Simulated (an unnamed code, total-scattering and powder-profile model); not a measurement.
# A powder scan of HAuS2

Simulated profile: kinematic lines, pseudo-Voigt shape with a Gaussian part from the instrument and a Lorentzian part 0.9λ/(D cos θ) + 4ε tan θ from the sample; no absorption or asymmetry.

Set-up: Cu Kα1 X-rays, λ = 1.5406 Å; 5° to 40° in steps of 0.01°; instrument width H² = U tan²θ + V tan θ + W with U = 0.0292, V = -0.00362, W = 0.00715 deg²; strongest peak 3000 counts, Poisson noise, background 5 % of it at low angle. The phase is pure HAuS2. The structure is made up (other elements in a known structure type) and was relaxed with DFT (PBE) in that symmetry; it need not be stable. Peaks picked from the smoothed scan:

```
2θ (°)  height  FWHM (°)
15.418   100.0     0.084
22.816     2.3     0.099
24.362    28.4     0.084
24.660    21.4     0.092
26.518    31.4     0.089
27.303    14.2     0.084
27.617     1.6     0.093
28.421    12.0     0.084
30.535    23.6     0.092
31.128     7.6     0.089
31.701     9.6     0.193
33.375    17.6     0.098
36.015    13.9     0.094
37.413     7.8     0.105
```

Picked widths are read at half the prominence, so those of peaks with close neighbours or at the end of the range are artefacts.

**Task.** Index the well-separated peaks and refine the cell.

On triclinic axes (1/d² = h²a*² + k²b*² + l²c*² + 2kl b*c* cos α* + 2hl a*c* cos β* + 2hk a*b* cos γ*) the peaks free of neighbours at other d are 15.418° = 010, 22.816° = 1 -1 0, 24.362° = 1 0 -1, 24.660° = 101, 26.518° = 1 -1 1, 27.303° = -1 1 1, 28.421° = 002, 30.535° = 1 1 -1, 31.128° = 020, 33.375° = 012, 36.015° = 1 -2 1. Least squares on the picked positions gives a = 4.5308 Å, b = 5.8618 Å, c = 6.2890 Å, α = 93.58°, β = 90.03°, γ = 101.03°, r.m.s. 0.0031° in 2θ. The other picked peaks are weak, overlap or lie at the end of the range, and are left out of the fit.

The simulation used a = 4.5314 Å, b = 5.8626 Å, c = 6.2881 Å, α = 93.56°, β = 90.03°, γ = 101.04° in P-1, with an ideal sample; 21 lines above 0.2 % of the strongest lie in the range and 14 maxima were picked. The fitted edges miss the true ones by up to 0.0009 Å.

In the true structure no condition holds for general hkl: the lattice is primitive. The space group sets no further condition on zones or rows. Absences alone leave P1 and P-1; intensities must choose among them.

Wall times in the study that this comes from, which may hold more runs than are used here (HAuS2), all on 4 threads of Intel Xeon Platinum 8559C (Emerald Rapids), shared host:

| program | run | level | atoms | k-mesh | cutoff | runs | wall time |
| --- | --- | --- | --- | --- | --- | --- | --- |
| pymatgen | X-ray powder pattern | – | – | – | – | 2 | 1.1 to 1.2 s each |
| pymatgen | neutron powder pattern | – | – | – | – | 1 | 1.3 s |
| unnamed code | cell relaxation | PBE | 8 | 6×5×4 | 420 eV | 1 | 77 s |

[Logs are printed without paths, hosts, clocks, repeated set-up lines and the standing remarks that a program may print on its own settings, such as how far it seeks lower states.]

[A formula made up here can match a known compound.]
